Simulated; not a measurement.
Computed results, one entry a study.

### A hypothetical structure for NaMg6As

The structure is orthorhombic, space group Amm2 (No. 38). Conventional cell: a = 4.905 Å, b = 6.316 Å, c = 11.565 Å, α = 90.00°, β = 90.00°, γ = 90.00°. Nearest to As lie 8 Mg at 2.89 to 3.19 Å and 2 Na at 3.19 Å. Nearest to Mg lie 10 Mg at 3.07 to 3.30 Å and 2 As at 3.19 Å. Nearest to Mg lie 1 As at 2.89 Å and 8 Mg at 3.01 to 3.30 Å and 2 Na at 3.21 Å. Nearest to Mg lie 10 Mg at 3.07 to 3.38 Å and 2 Na at 3.17 Å. Nearest to Mg lie 2 As at 3.00 Å and 8 Mg at 3.01 to 3.38 Å and 2 Na at 3.16 to 3.43 Å. Nearest to Na lie 10 Mg at 3.16 to 3.43 Å and 2 As at 3.19 Å. Farther neighbours are not listed.

```xyz
8
Lattice="4.9050 0.0000 0.0000 0.0000 3.1581 5.7824 0.0000 -3.1581 5.7824" Properties=species:S:1:pos:R:3 pbc="T T T"
As    2.4525    0.0000    7.4292
Mg    2.4525    0.0000    2.0974
Mg    2.4525   -1.5559    4.9963
Mg    2.4525    1.5559    4.9963
Mg    0.0000    0.0000    3.9518
Mg    0.0000   -1.5891    6.7372
Mg    0.0000    1.5891    6.7372
Na    0.0000    0.0000    9.4710
```

| Item | Value |
| --- | --- |
| method | DFT, PBEsol, plane-wave PAW, files of the set soft_1, scalar-relativistic, no spin, cell and ions relaxed at zero pressure; PAW set soft_1 (and 1 further level or step) |
| program | unnamed code |
| settings of one run | cutoff 420 eV, 5×5×5 k-mesh, Fermi-Dirac occupations, smearing width 0.05 eV, PAW set soft 1 |
| cost | 2 runs, 2.9 min in all on 4 threads of Arm Neoverse N1, shared host (the runs of this entry) |
| notes | Bands cross the Fermi level, so it is a metal or semimetal at this level. |
| space group, relaxed | Amm2 |
| conventional cell | a = 4.905, b = 6.316, c = 11.565 Å; α = 90.0°, β = 90.0°, γ = 90.0° |
| volume per atom | 22.39 Å³ (guess 23.45) |

NaMg6As relaxes to Amm2 with a = 4.905, b = 6.316 and c = 11.565 Å. The guessed volume was 5 % too large.

[Logs are printed without paths, hosts, clocks, repeated set-up lines and the standing remarks that a program may print on its own settings, such as how far it seeks lower states.]

[Hosts, paths, dates, database ids (printed as entryN), source tags and the programs' standing remarks are cut or masked in the printed files.]
